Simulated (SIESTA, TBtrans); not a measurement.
# 7 layers of MgO(001) between ordered CoFe, Fe at both faces (100) leads (relaxed at zero bias, lead layers held): electron transport, part 4 of 5

Aim: how much does the transmission of 7 layers of MgO(001) between ordered CoFe, Fe at both faces (100) leads (relaxed at zero bias, lead layers held) hang on the level of theory, and what does each level cost? The current runs along the third cell vector; the first and last atoms are layers of the leads.

SIESTA 5.4.2 and TBtrans 5.4.2; PBE, numerical atomic orbitals (DZP), PseudoDojo norm-conserving files converted to PSML; other levels are named step by step (the session's first sound run).

So far. Step 3 (Bulk run of the lead): SIESTA lists orbital radii in bohr. The longest on the lead's atoms, 6.58 bohr, is 3.48 Å, so two such orbitals overlap up to 6.96 Å; the nearest atoms of layers two apart are 10.20 Å apart. The projectors of the pseudopotentials let the Hamiltonian reach a little farther than the overlap. Step 4 (Self-consistent junction, 0 V, case PBE, DZP, periodic): This run is periodic; the leads' self-energies come in only at the next step.

## 5. Transmission at zero bias, case PBE, DZP, periodic

This step: PBE, numerical atomic orbitals (DZP), PseudoDojo norm-conserving files converted to PSML; Hamiltonian of the periodic cell between leads' self-energies (TBtrans 5.4.2).

With the Hamiltonian fixed, the transmission follows on an energy grid along the real axis; no further self-consistency is needed.

The input, TBT.fdf:

```
TS.Voltage 0 eV
TBT.HS DEV.TSHS
%block TBT.k
  18 0 0 0.0
  0 18 0 0.0
  0 0 1 0.0
%endblock TBT.k
%block TBT.Contour.line
  from -1.02 eV to 1.02 eV
  delta 0.04 eV
  method mid-rule
%endblock TBT.Contour.line
TBT.T.Bulk true
TBT.DOS.Gf true
TBT.T.Eig 0
TBT.Elecs.Eta 0.0001 eV
%include DEV.fdf
```

Launch:

```
OMP_NUM_THREADS=1 mpirun -n 4 tbtrans TBT.fdf > periodic.tbt0.out
```

The log of the run:

```text
[set-up: chosen lines alone; mixer, timer, moment and ruler lines and repeats of a warning are left out throughout]
                           *  WELCOME TO TBtrans  *
reinit: Reading from file TBT.fdf
reinit: System Label: DEV
tbt: Number of transport k-points = 164
tbt: Electronic temperature (reference)             =  300.0000 K
tbt: No applied bias
tbt:           >> Electrodes <<
tbt: >> Left
tbt:   Chemical shift                               =    0.000000 eV
tbt:   Electronic temperature                       =  300.000000 K
tbt:   Electrode self-energy imaginary Eta          =  0.1000E-03 eV
tbt: >> Right
tbt:   Chemical shift                               =    0.000000 eV
tbt:   Electronic temperature                       =  300.000000 K
tbt:   Electrode self-energy imaginary Eta          =  0.1000E-03 eV
ts:              >> TBtrans contour <<
 Left principal cell is perfect!
 Right principal cell is perfect!
Region (19): [A]-device
  [ 7 -- 25 ]
  [ 1 -- 6 ]
  [ 26 -- 31 ]
  [ 22 -- 25 ]
Region (4): [TRI] device region
tbt: [memory] sum of electrode and sparse: 11.499 MB
tbt: Estimated file size of DEV.TBT_UP.nc: 15.326 MB
[...]
Currents (ensure entire Fermi function window):
Left -> Right, V [V] / I [A]:  0.00000     V /  0.00000     A
Left -> Right, V [V] / P [W]:  0.00000     V /  0.00000     W
[...]
tbt: Estimated file size of DEV.TBT_DN.nc: 15.326 MB
[...]
Currents (ensure entire Fermi function window):
Left -> Right, V [V] / I [A]:  0.00000     V /  0.00000     A
Left -> Right, V [V] / P [W]:  0.00000     V /  0.00000     W
```

Run time: 8.6 min. Hardware: 4 MPI ranks of Arm Neoverse V2, shared host; peak memory 0.3 GiB.

This step gave:

- transmission of spin up: 3.27e-5
- transmission of spin down: 1.02e-7
- open channels, spin up: 1.157
- open channels, spin down: 0.7736
- conductance: 1.64e-5 G₀
- conductance per area: 1.56e10 S/m²

Each spin. Table of transmission by energy, zero at the Fermi level:

| energy (eV) | up | down |
| --- | --- | --- |
| -1.000 | 5.5e-7 | 9.0e-8 |
| -0.960 | 3.0e-7 | 1.1e-7 |
| -0.880 | 2.5e-5 | 5.0e-8 |
| -0.840 | 4.1e-5 | 3.9e-8 |
| -0.800 | 4.0e-5 | 4.0e-8 |
| -0.720 | 3.8e-5 | 2.0e-8 |
| -0.680 | 3.6e-5 | 2.1e-8 |
| -0.640 | 3.5e-5 | 1.3e-8 |
| -0.560 | 3.4e-5 | 1.2e-7 |
| -0.520 | 3.4e-5 | 4.6e-9 |
| -0.440 | 3.3e-5 | 3.7e-9 |
| -0.400 | 3.3e-5 | 3.4e-9 |
| -0.360 | 3.3e-5 | 1.2e-8 |
| -0.280 | 3.3e-5 | 3.7e-8 |
| -0.240 | 3.3e-5 | 4.6e-9 |
| -0.200 | 3.2e-5 | 9.2e-9 |
| -0.120 | 3.2e-5 | 4.2e-8 |
| -0.080 | 3.2e-5 | 5.9e-7 |
| -0.040 | 3.3e-5 | 2.0e-7 |
| 0.000 | 3.3e-5 | 1.0e-7 |
| 0.040 | 3.3e-5 | 1.2e-7 |
| 0.080 | 3.3e-5 | 3.7e-7 |
| 0.120 | 3.3e-5 | 4.4e-7 |
| 0.200 | 3.4e-5 | 4.6e-7 |
| 0.240 | 3.4e-5 | 6.0e-7 |
| 0.280 | 3.5e-5 | 5.7e-7 |
| 0.360 | 3.6e-5 | 6.6e-7 |
| 0.400 | 3.7e-5 | 7.1e-7 |
| 0.440 | 3.8e-5 | 7.7e-7 |
| 0.520 | 4.0e-5 | 8.0e-7 |
| 0.560 | 4.1e-5 | 9.2e-7 |
| 0.640 | 4.4e-5 | 1.7e-6 |
| 0.680 | 4.5e-5 | 1.9e-6 |
| 0.720 | 4.7e-5 | 1.9e-6 |
| 0.800 | 5.1e-5 | 4.2e-5 |
| 0.840 | 5.4e-5 | 1.9e-5 |
| 0.880 | 5.6e-5 | 1.1e-5 |
| 0.960 | 6.3e-5 | 1.7e-5 |
| 1.000 | 6.7e-5 | 2.0e-5 |

At the mean Fermi level; k in fractions of b1, b2. Transmission by k, spin up, the first 40 of 164 rows:

| k1 | k2 | weight | t |
| --- | --- | --- | --- |
| -0.4444 | 0 | 0.006173 | 9.39e-9 |
| -0.3889 | 0 | 0.006173 | 7.87e-11 |
| -0.3333 | 0 | 0.006173 | 1.51e-8 |
| -0.2778 | 0 | 0.006173 | 1.33e-11 |
| -0.2222 | 0 | 0.006173 | 8.43e-9 |
| -0.1667 | 0 | 0.006173 | 6.63e-6 |
| -0.1111 | 0 | 0.006173 | 1.69e-4 |
| -0.05556 | 0 | 0.006173 | 0.001121 |
| 0 | 0 | 0.003086 | 0.002116 |
| 0.5 | 0 | 0.003086 | 3.70e-17 |
| -0.4444 | 0.05556 | 0.006173 | 1.51e-9 |
| -0.3889 | 0.05556 | 0.006173 | 9.21e-10 |
| -0.3333 | 0.05556 | 0.006173 | 4.40e-9 |
| -0.2778 | 0.05556 | 0.006173 | 1.40e-9 |
| -0.2222 | 0.05556 | 0.006173 | 3.05e-8 |
| -0.1667 | 0.05556 | 0.006173 | 4.62e-6 |
| -0.1111 | 0.05556 | 0.006173 | 9.39e-5 |
| -0.05556 | 0.05556 | 0.006173 | 5.97e-4 |
| 0 | 0.05556 | 0.006173 | 0.001121 |
| 0.05556 | 0.05556 | 0.006173 | 5.97e-4 |
| 0.1111 | 0.05556 | 0.006173 | 9.39e-5 |
| 0.1667 | 0.05556 | 0.006173 | 4.62e-6 |
| 0.2222 | 0.05556 | 0.006173 | 3.05e-8 |
| 0.2778 | 0.05556 | 0.006173 | 1.40e-9 |
| 0.3333 | 0.05556 | 0.006173 | 4.40e-9 |
| 0.3889 | 0.05556 | 0.006173 | 9.21e-10 |
| 0.4444 | 0.05556 | 0.006173 | 1.51e-9 |
| 0.5 | 0.05556 | 0.006173 | 5.86e-9 |
| -0.4444 | 0.1111 | 0.006173 | 1.28e-9 |
| -0.3889 | 0.1111 | 0.006173 | 2.39e-9 |
| -0.3333 | 0.1111 | 0.006173 | 1.26e-9 |
| -0.2778 | 0.1111 | 0.006173 | 1.73e-9 |
| -0.2222 | 0.1111 | 0.006173 | 6.34e-8 |
| -0.1667 | 0.1111 | 0.006173 | 2.04e-6 |
| -0.1111 | 0.1111 | 0.006173 | 1.89e-5 |
| -0.05556 | 0.1111 | 0.006173 | 9.39e-5 |
| 0 | 0.1111 | 0.006173 | 1.69e-4 |
| 0.05556 | 0.1111 | 0.006173 | 9.39e-5 |
| 0.1111 | 0.1111 | 0.006173 | 1.89e-5 |
| 0.1667 | 0.1111 | 0.006173 | 2.04e-6 |

Mulliken DOS an atom, spin up over height of the atomic layer and energy from the Fermi level.

log10 of the mean of each cell in states/eV. Values, 12 rows by 12 columns:
```
-0.8 -0.8 -1.6 -2.5 -3.8 -3.7 -3.7 -2.5 -1.6 -0.8 -0.9 -0.8
-0.9 -0.8 -1.6 -2.5 -3.8 -3.8 -3.8 -2.5 -1.6 -0.8 -0.9 -0.9
-0.9 -0.8 -1.6 -2.5 -3.8 -3.8 -3.8 -2.5 -1.6 -0.8 -0.9 -0.9
-0.8 -0.8 -1.6 -2.5 -3.8 -3.9 -3.8 -2.5 -1.6 -0.8 -0.9 -0.8
-0.8 -0.8 -1.6 -2.5 -3.8 -3.9 -3.8 -2.5 -1.6 -0.8 -0.9 -0.8
-0.8 -0.8 -1.6 -2.5 -3.8 -3.9 -3.7 -2.5 -1.6 -0.8 -0.9 -0.8
-0.8 -0.8 -1.6 -2.5 -3.7 -4.0 -3.7 -2.5 -1.6 -0.8 -0.9 -0.8
-0.9 -0.8 -1.6 -2.5 -3.7 -4.0 -3.7 -2.5 -1.6 -0.8 -0.9 -0.8
-0.9 -0.8 -1.7 -2.5 -3.7 -4.0 -3.6 -2.5 -1.7 -0.8 -0.9 -0.8
-0.9 -0.8 -1.7 -2.6 -3.6 -4.0 -3.6 -2.6 -1.7 -0.8 -0.9 -0.8
-0.8 -0.8 -1.7 -2.6 -3.7 -4.1 -3.6 -2.6 -1.7 -0.8 -0.9 -0.8
-0.6 -0.7 -1.8 -2.8 -3.9 -4.7 -3.9 -2.8 -1.8 -0.7 -0.6 -0.6
```
Columns: height of the atomic layer (Å) from 9.29 to 31.0 (not evenly spaced); rows upwards: energy from the Fermi level (eV) from -1 to 1.

At the mean Fermi level; k in fractions of b1, b2. Transmission by k, spin down, the first 40 of 164 rows:

| k1 | k2 | weight | t |
| --- | --- | --- | --- |
| -0.4444 | 0 | 0.006173 | 9.37e-9 |
| -0.3889 | 0 | 0.006173 | 7.60e-8 |
| -0.3333 | 0 | 0.006173 | 2.12e-8 |
| -0.2778 | 0 | 0.006173 | 5.93e-14 |
| -0.2222 | 0 | 0.006173 | 2.53e-13 |
| -0.1667 | 0 | 0.006173 | 6.05e-7 |
| -0.1111 | 0 | 0.006173 | 2.68e-6 |
| -0.05556 | 0 | 0.006173 | 8.97e-7 |
| 0 | 0 | 0.003086 | 3.08e-10 |
| 0.5 | 0 | 0.003086 | 4.92e-10 |
| -0.4444 | 0.05556 | 0.006173 | 1.23e-8 |
| -0.3889 | 0.05556 | 0.006173 | 3.98e-8 |
| -0.3333 | 0.05556 | 0.006173 | 5.02e-9 |
| -0.2778 | 0.05556 | 0.006173 | 5.79e-15 |
| -0.2222 | 0.05556 | 0.006173 | 8.50e-15 |
| -0.1667 | 0.05556 | 0.006173 | 4.53e-7 |
| -0.1111 | 0.05556 | 0.006173 | 4.80e-7 |
| -0.05556 | 0.05556 | 0.006173 | 3.79e-9 |
| 0 | 0.05556 | 0.006173 | 8.97e-7 |
| 0.05556 | 0.05556 | 0.006173 | 3.79e-9 |
| 0.1111 | 0.05556 | 0.006173 | 4.80e-7 |
| 0.1667 | 0.05556 | 0.006173 | 4.53e-7 |
| 0.2222 | 0.05556 | 0.006173 | 8.50e-15 |
| 0.2778 | 0.05556 | 0.006173 | 5.79e-15 |
| 0.3333 | 0.05556 | 0.006173 | 5.02e-9 |
| 0.3889 | 0.05556 | 0.006173 | 3.98e-8 |
| 0.4444 | 0.05556 | 0.006173 | 1.23e-8 |
| 0.5 | 0.05556 | 0.006173 | 4.51e-10 |
| -0.4444 | 0.1111 | 0.006173 | 3.76e-9 |
| -0.3889 | 0.1111 | 0.006173 | 1.19e-9 |
| -0.3333 | 0.1111 | 0.006173 | 1.72e-7 |
| -0.2778 | 0.1111 | 0.006173 | 6.28e-15 |
| -0.2222 | 0.1111 | 0.006173 | 6.30e-15 |
| -0.1667 | 0.1111 | 0.006173 | 5.29e-8 |
| -0.1111 | 0.1111 | 0.006173 | 1.08e-7 |
| -0.05556 | 0.1111 | 0.006173 | 4.80e-7 |
| 0 | 0.1111 | 0.006173 | 2.68e-6 |
| 0.05556 | 0.1111 | 0.006173 | 4.80e-7 |
| 0.1111 | 0.1111 | 0.006173 | 1.08e-7 |
| 0.1667 | 0.1111 | 0.006173 | 5.29e-8 |

Mulliken DOS an atom, spin down over height of the atomic layer and energy from the Fermi level.

log10 of the mean of each cell in states/eV; the least values stand at a floor. Values, 12 rows by 12 columns:
```
 0.2  0.1 -1.7 -2.6 -4.0 -4.1 -4.1 -2.6 -1.7  0.0  0.1  0.2
 0.2  0.0 -1.6 -2.7 -4.2 -4.3 -4.3 -2.7 -1.6  0.0  0.2  0.2
 0.3  0.1 -1.5 -2.8 -4.3 -4.5 -4.5 -2.8 -1.5  0.1  0.4  0.3
 0.1  0.0 -1.7 -2.8 -4.3 -4.5 -4.5 -2.8 -1.6  0.0  0.1  0.3
-0.2  0.0 -1.8 -2.9 -4.5 -4.6 -4.4 -2.9 -1.7  0.0 -0.2  0.1
-0.6 -0.2 -2.0 -3.1 -4.4 -4.7 -4.3 -3.1 -1.9 -0.2 -0.6 -0.2
-0.9 -0.2 -1.9 -3.2 -4.1 -5.2 -4.2 -3.4 -1.9 -0.3 -0.9 -0.5
-1.5 -0.8 -2.7 -4.1 -4.8 -5.2 -4.4 -3.7 -2.1 -0.6 -1.4 -1.1
-1.7 -1.0 -2.7 -4.4 -4.9 -5.2 -3.5 -2.9 -1.2  0.2 -0.8 -0.2
-1.1 -0.3 -1.9 -4.4 -3.8 -5.2 -4.5 -4.3 -2.4 -1.2 -1.5 -1.2
-0.7 -0.9 -2.0 -4.0 -4.2 -5.2 -4.2 -4.0 -2.0 -0.9 -0.7 -0.9
-0.3 -0.7 -1.8 -3.7 -3.9 -5.2 -3.9 -3.6 -1.8 -0.7 -0.3 -0.9
```
Columns: height of the atomic layer (Å) from 9.29 to 31.0 (not evenly spaced); rows upwards: energy from the Fermi level (eV) from -1 to 1.

Each spin. The open channels of the lead by energy, zero at the Fermi level:

| energy (eV) | up | down |
| --- | --- | --- |
| -1.000 | 1.20 | 0.986 |
| -0.920 | 0.987 | 0.863 |
| -0.880 | 0.947 | 0.838 |
| -0.800 | 0.928 | 0.875 |
| -0.720 | 0.941 | 0.567 |
| -0.640 | 0.966 | 0.283 |
| -0.600 | 0.978 | 0.210 |
| -0.520 | 0.978 | 0.173 |
| -0.440 | 1.00 | 0.160 |
| -0.360 | 1.07 | 0.213 |
| -0.320 | 1.09 | 0.194 |
| -0.240 | 1.11 | 0.299 |
| -0.160 | 1.10 | 0.373 |
| -0.120 | 1.14 | 0.447 |
| -0.040 | 1.13 | 0.595 |
| 0.000 | 1.16 | 0.774 |
| 0.040 | 1.16 | 0.866 |
| 0.120 | 1.17 | 1.34 |
| 0.160 | 1.14 | 1.79 |
| 0.240 | 1.19 | 2.01 |
| 0.320 | 1.17 | 2.26 |
| 0.360 | 1.19 | 2.34 |
| 0.440 | 1.24 | 2.45 |
| 0.520 | 1.22 | 2.43 |
| 0.600 | 1.23 | 2.44 |
| 0.640 | 1.24 | 2.31 |
| 0.720 | 1.23 | 2.22 |
| 0.800 | 1.23 | 2.32 |
| 0.880 | 1.21 | 2.00 |
| 0.920 | 1.21 | 1.78 |
| 1.000 | 1.23 | 1.66 |

Each spin; device region. Density of states against energy, zero at the Fermi level; read off at these points; values in states/eV:

| energy (eV) | up | down |
| --- | --- | --- |
| -1.000 | 1.59 | 1.69 |
| -0.960 | 1.34 | 1.73 |
| -0.880 | 1.05 | 1.27 |
| -0.840 | 0.838 | 1.16 |
| -0.800 | 0.827 | 1.07 |
| -0.720 | 0.846 | 0.520 |
| -0.680 | 0.821 | 0.443 |
| -0.640 | 0.856 | 0.343 |
| -0.560 | 0.831 | 2.19 |
| -0.520 | 0.838 | 0.169 |
| -0.440 | 0.831 | 0.185 |
| -0.400 | 0.882 | 0.243 |
| -0.360 | 0.815 | 11.3 |
| -0.320 | 1.08 | 0.268 |
| -0.280 | 0.812 | 1.00 |
| -0.240 | 0.813 | 0.395 |
| -0.200 | 0.813 | 0.557 |
| -0.160 | 0.912 | 1.76 |
| -0.120 | 0.883 | 1.57 |
| -0.080 | 0.893 | 2.10 |
| -0.040 | 0.886 | 1.72 |
| 0.000 | 0.908 | 1.64 |
| 0.040 | 0.912 | 1.55 |
| 0.080 | 0.935 | 2.31 |
| 0.120 | 0.866 | 2.66 |
| 0.200 | 0.847 | 3.91 |
| 0.240 | 0.880 | 4.79 |
| 0.280 | 0.868 | 4.61 |
| 0.360 | 0.885 | 5.90 |
| 0.400 | 0.884 | 6.05 |
| 0.440 | 0.882 | 6.55 |
| 0.520 | 0.837 | 7.57 |
| 0.560 | 0.828 | 9.37 |
| 0.640 | 0.865 | 6.81 |
| 0.680 | 0.816 | 7.13 |
| 0.720 | 0.824 | 6.82 |
| 0.800 | 0.827 | 7.94 |
| 0.840 | 0.814 | 6.75 |
| 0.880 | 0.816 | 7.45 |
| 0.960 | 0.845 | 7.19 |
| 1.000 | 0.844 | 5.63 |

The conductance is 1.6e-5 G0. By hand: With G0 = 2e²/h = 77.48 µS, G = 1.6e-5 × 77.48 µS = 0.00127 µS, a resistance of 785 MΩ a cell. Per area that is a resistance of 64.1 Ω µm². The largest transmission for spin up lies at normal incidence, 0.0021. The largest transmission for spin down lies at k = (-0.11, 0.00), 2.7e-6.

## 6. Self-consistent junction, 0 V, case basis SZP

This step: PBE, numerical atomic orbitals (SZP), PseudoDojo norm-conserving files converted to PSML; periodic run of the junction (SIESTA 5.4.2).

Changed here: basis SZP. A smaller basis is cheaper as a rule and a larger one more complete; the conductance shows what that is worth. The electrode was run again at this level first.

The input, DEV.fdf:

```
SystemLabel DEV
NumberOfAtoms 31
NumberOfSpecies 4
%block ChemicalSpeciesLabel
  1 27 Co
  2 26 Fe
  3 8 O
  4 12 Mg
%endblock ChemicalSpeciesLabel
LatticeConstant 1.0 Ang
%block LatticeVectors
  2.857000 0.000000 0.000000
  0.000000 2.857000 0.000000
  0.000000 0.000000 40.236000
%endblock LatticeVectors
AtomicCoordinatesFormat Ang
%block AtomicCoordinatesAndAtomicSpecies
  0.000000 0.000000 0.714250 1
  1.428500 1.428500 2.142750 2
  0.000000 0.000000 3.571250 1
  1.428500 1.428500 4.999750 2
  0.000000 0.000000 6.428250 1
  1.428500 1.428500 7.856750 2
  0.000000 -0.000000 9.289670 1
  1.428500 1.428500 10.628638 2
  1.428500 1.428500 12.882019 3
  -0.000000 -0.000000 12.840409 4
  -0.000000 -0.000000 15.051690 3
  1.428500 1.428500 15.065036 4
  1.428500 1.428500 17.226778 3
  0.000000 -0.000000 17.222589 4
  0.000000 0.000000 19.404281 3
  1.428500 1.428500 19.410990 4
  1.428500 1.428500 21.579338 3
  -0.000000 0.000000 21.578170 4
  0.000000 0.000000 23.757883 3
  1.428500 1.428500 23.756574 4
  1.428500 1.428500 25.922120 3
  0.000000 -0.000000 25.964352 4
  1.428500 1.428500 28.183658 2
  -0.000000 -0.000000 29.524394 1
  1.428500 1.428500 30.964111 2
  0.000000 0.000000 32.379250 1
  1.428500 1.428500 33.807750 2
  0.000000 0.000000 35.236250 1
  1.428500 1.428500 36.664750 2
  0.000000 0.000000 38.093250 1
  1.428500 1.428500 39.521750 2
%endblock AtomicCoordinatesAndAtomicSpecies
%block DM.InitSpin
  1 1.80
  2 2.60
  3 1.80
  4 2.60
  5 1.80
  6 2.60
  7 1.80
  8 2.60
  23 2.60
  24 1.80
  25 2.60
  26 1.80
  27 2.60
  28 1.80
  29 2.60
  30 1.80
  31 2.60
%endblock DM.InitSpin
XC.Functional GGA
XC.Authors PBE
PAO.BasisSize SZP
PAO.EnergyShift 0.01 Ry
PAO.SplitNorm 0.15
Mesh.Cutoff 300 Ry
ElectronicTemperature 300 K
Spin polarized
MaxSCFIterations 200
SCF.MustConverge true
SCF.DM.Tolerance 0.0001
SCF.H.Tolerance 0.001 eV
SCF.Mixer.Method Pulay
SCF.Mixer.Weight 0.05
SCF.Mixer.History 10
WriteMullikenPop 1
%block kgrid.MonkhorstPack
  10 0 0 0.0
  0 10 0 0.0
  0 0 2 0.0
%endblock kgrid.MonkhorstPack
%block TS.Elecs
  Left
  Right
%endblock TS.Elecs
%block TS.Elec.Left
  HS ELEC.TSHS
  DM-init bulk
  chemical-potential Left
  semi-inf-direction -A3
  electrode-position 1
  bulk true
  Eta 0.0001 eV
  Out-of-core false
  tbt.Out-of-core false
%endblock TS.Elec.Left
%block TS.Elec.Right
  HS ELEC.TSHS
  DM-init bulk
  chemical-potential Right
  semi-inf-direction +A3
  electrode-position end -1
  bulk true
  Eta 0.0001 eV
  Out-of-core false
  tbt.Out-of-core false
%endblock TS.Elec.Right
%block TS.ChemPots
  Left
  Right
%endblock TS.ChemPots
%block TS.ChemPot.Left
  mu V/2
  contour.eq
    begin
      C-Left
      T-Left
    end
%endblock TS.ChemPot.Left
%block TS.Contour.C-Left
  part circle
  from -120.0 eV + V/2 to -10 kT + V/2
  points 40
  method g-legendre
%endblock TS.Contour.C-Left
%block TS.Contour.T-Left
  part tail
  from prev to inf
  points 10
  method g-fermi
%endblock TS.Contour.T-Left
%block TS.ChemPot.Right
  mu -V/2
  contour.eq
    begin
      C-Right
      T-Right
    end
%endblock TS.ChemPot.Right
%block TS.Contour.C-Right
  part circle
  from -120.0 eV - V/2 to -10 kT - V/2
  points 40
  method g-legendre
%endblock TS.Contour.C-Right
%block TS.Contour.T-Right
  part tail
  from prev to inf
  points 10
  method g-fermi
%endblock TS.Contour.T-Right
TS.Elecs.Neglect.Principal true
TS.Contours.Eq.Pole 2.5 eV
%block TS.Contours.nEq
  neq
%endblock TS.Contours.nEq
%block TS.Contour.nEq.neq
  part line
  from -|V|/2 - 5 kT to |V|/2 + 5 kT
  delta 0.02 eV
  method mid-rule
%endblock TS.Contour.nEq.neq
Diag.ParallelOverK true
SaveElectrostaticPotential true
DM.UseSaveDM true
SolutionMethod diagon
TS.HS.Save true
```

Launch:

```
OMP_NUM_THREADS=1 mpirun -n 4 siesta DEV.fdf > szp.scf0.out
```

The log of the run:

```text
[...]
initatomlists: Number of atoms, orbitals, and projectors:     31   340   453
siesta: k-grid: Number of k-points = 116
Attempting to read DM from file... Failed...
InitMesh: MESH = 30 x 30 x 432 = 388800
[...]
iscf     Eharris(eV)        E_KS(eV)     FreeEng(eV)     dDmax    Ef(eV) dHmax(eV)
[...]
scf:   36   -78454.749312   -78454.749309   -78454.775638  0.000057 -3.241236  0.002617
   scf:   37   -78454.749317   -78454.749313   -78454.775638  0.000120 -3.241157  0.001944
   scf:   38   -78454.749327   -78454.749320   -78454.775639  0.000053 -3.241085  0.001374
   scf:   39   -78454.749334   -78454.749327   -78454.775639  0.000046 -3.241031  0.000899
[...]
SCF Convergence by DM+H criterion
max |DM_out - DM_in|         :     0.0000458412
max |H_out - H_in|      (eV) :     0.0008992739
SCF cycle converged after 39 iterations
siesta:         Total =  -78454.749327
siesta:         Fermi =      -3.241031
Job completed
```

Wall time 5.8 min (4 MPI ranks); peak memory 1.1 GiB.

This step gave:

```
free energy  : -78454.7756 eV
Fermi energy : -3.241 eV
orbitals     : 340
```

Mulliken moment by element, in μB:

| element | atoms | mean | spread (r.m.s.) | least | largest |
| --- | --- | --- | --- | --- | --- |
| Co | 8 | 1.77 | 0.01 | 1.77 | 1.78 |
| Fe | 9 | 2.97 | 0.06 | 2.92 | 3.07 |
| O | 7 | 0.01 | 0.02 | 0.00 | 0.04 |
| Mg | 7 | -0.02 | 0.03 | -0.07 | 0.01 |

The atoms farthest from the mean of their element:

| atom | x, y, z (Å) | Mulliken moment (μB) |
| --- | --- | --- |
| Fe23 | 1.43, 1.43, 28.18 | 3.07 |
| Fe8 | 1.43, 1.43, 10.63 | 3.07 |
| Mg22 | 0.00, 0.00, 25.96 | -0.07 |
| Mg10 | 0.00, 0.00, 12.84 | -0.07 |
| Fe25 | 1.43, 1.43, 30.96 | 2.92 |
| Fe6 | 1.43, 1.43, 7.86 | 2.92 |
| Fe31 | 1.43, 1.43, 39.52 | 2.94 |
| O9 | 1.43, 1.43, 12.88 | 0.04 |

The largest force on an atom between the electrode layers is 0.62 eV/Å.

(Part 4 of 5 ends here.)

[Logs are printed without paths, hosts, clocks, repeated set-up lines and the standing remarks that a program may print on its own settings, such as how far it seeks lower states.]

[Hosts, paths, dates, database ids (printed as entryN), source tags and the programs' standing remarks are cut or masked in the printed files.]

[The hand estimate by Mott's formula is printed only where it lies within 25 % of the full integral.]
